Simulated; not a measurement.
Consider ReSe2 (1T sheet).

The cell holds 3 atoms: 1 Re and 2 Se. Cell: a = 3.207 Å, b = 3.207 Å, c = 29.947 Å, α = 90.0°, β = 90.0°, γ = 120.0°. Vacuum lies along c.

```
Re Se
1.0
     0.00000    2.26746    2.26746
     2.26746   -2.26746    0.00000
    17.28985   17.28985  -17.28985
Re Se
1 2
Direct
  0.00000 0.00000 0.31845
  0.33333 0.66667 0.37722
  0.66667 0.33333 0.25969
```

The structure was relaxed with PBE. The structure was generated from a model, not taken from a measurement. The runs that relaxed it are not among those shown. The program's search for lower electronic states was switched off, so nothing shows that the state found is the lowest. Spin-orbit coupling is left out unless a run names it. PAW set soft_2, made with PBE.

A constrained-RPA run (non-magnetic PBE; Re t2g + anion p, bands v8 to c1, 6×6×1 mesh, medium accuracy) builds 9 functions on bands 8.7 eV wide, with 15.0 electrons in the window. The bare on-site interaction is 12.9 eV and the bare J 0.52 eV.

Q: What U and J survive the screening?

On the Re t2g shell, U = 3.53 eV (27 % of the bare value), U′ = 2.74 eV, J = 0.37 eV.

The parent state is non-magnetic and the interaction static (zero frequency); U depends on the window and the orbitals, so it belongs to this model alone. Spin-orbit coupling, which is strong for atoms this heavy, is left out. A window that holds the anion p bands defines a model with explicit ligands; its U belongs to that model and is not the U of DFT+U.

The run (SCF and constrained RPA, PBE, ReSe2, 3 atoms, k-mesh 12×12×1, cutoff 420 eV, screening k-mesh 6×6×1) took 7.7 min on 4 threads of Arm Neoverse V1, shared host.

[Paths, hosts, dates, memory and timing lines, banners, echoed tables and standing remarks are left out of the program output.]

[Logs are printed without paths, hosts, clocks, repeated set-up lines and the standing remarks that a program may print on its own settings, such as how far it seeks lower states.]

[Runs of the session that timed out or met a known fault of the program may be left out.]

[Hosts, paths, dates, database ids (printed as entryN), source tags and the programs' standing remarks are cut or masked in the printed files.]
